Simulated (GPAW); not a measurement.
## disilanedithiol between two Pt chains: current against bias, fitted and tested on a withheld row

System: disilanedithiol between two Pt chains, 14 Pt, 2 S, 4 H and 2 Si in the cell. Cell as run: a = 12.450, b = 10.643, c = 40.355 Å, angles 90.0, 90.0, 90.0°, 22 atoms. From the study “Settings that the conductance of disilanedithiol between two Pt chains needs”.

Method: GPAW LCAO, PAW setups; Landauer transmission from Green's functions with principal layers (ASE), zero bias; GPAW LCAO, PAW setups; Landauer transmission from Green's functions with principal layers (ASE), zero bias (GPAW 26.7.0). Settings shared by all rows: szp(dzp) basis, LDA, grid spacing 0.2 Å, smearing width 0.1 eV, energies (-2, 2, 0.05) eV, broadening 0.0001 eV, 1×1×2 SCF mesh, 10 k-points along the leads, period 12 Å, temperature 77 K. The geometry was built from estimated bond lengths and not relaxed, so the numbers describe this model structure. The run had no spin polarisation, so a magnetic state, which chains and small molecules with open shells often have, wasn't tested. Spin-orbit coupling is left out, which matters for the heavy atoms here. Semilocal functionals put molecular levels too near the Fermi level, so such conductances usually come out too high, and chain electrodes have a sharper density of states than real ones. The currents use the zero-bias T(E) throughout, which holds only while the bias is small against the distance to the nearest feature.

Current through one cell, from the zero-bias transmission. not self-consistent under bias; the bias window is split evenly.

Computed values, one withheld:

```
bias (V)  current (μA)
     0.1          3.54
     0.2          7.08
     0.5         18.09
       1             ?
     1.5         45.34
       2         56.25
```

**Question.** Choose a law, fit it, and give the withheld current (bias = 1 V).

**Law.** With a transmission fixed at zero bias and a window split evenly, the current is odd in the bias: the first term is the conductance and the next ones follow the change of the transmission across the window. In symbols, I = c1 V + c3 V³ + c5 V⁵, with current in μA.

**Fit.** Least squares on 5 rows gives c1 = 36.8247, c3 = -3.8989 and c5 = 0.43092.

```
bias (V)  computed     fit  computed − fit
     0.1      3.54   3.679          -0.139
     0.2      7.08   7.334          -0.254
     0.5     18.09  17.938           0.152
     1.5     45.34  45.351          -0.011
       2     56.25  56.248           0.002
```

In this fit the linear term is a conductance of 0.475 G₀ (G₀ = 77.48 μS).

**Prediction.** At bias = 1 V the law predicts 33.357 μA. The computed value is 32.10 μA, 1.257 below the prediction (3.8 % of it). The row lies between fitted rows, so this is an interpolation. The miss is 8.6 times the rms residual of the fit, 0.146.

So the prediction fails: the law follows the fitted rows but not this one.

Measured cost: 2.2 min on 2 threads of Intel Xeon 6975P-C (Granite Rapids), shared host (GPAW, transmission, LDA, LCAO, SiH2Pt7S, 22 atoms, k-mesh 1×1×2, basis szp(dzp), transverse mesh 1×1).

[Logs are printed without paths, hosts, clocks, repeated set-up lines and the standing remarks that a program may print on its own settings, such as how far it seeks lower states.]

[Hosts, paths, dates, database ids (printed as entryN), source tags and the programs' standing remarks are cut or masked in the printed files.]
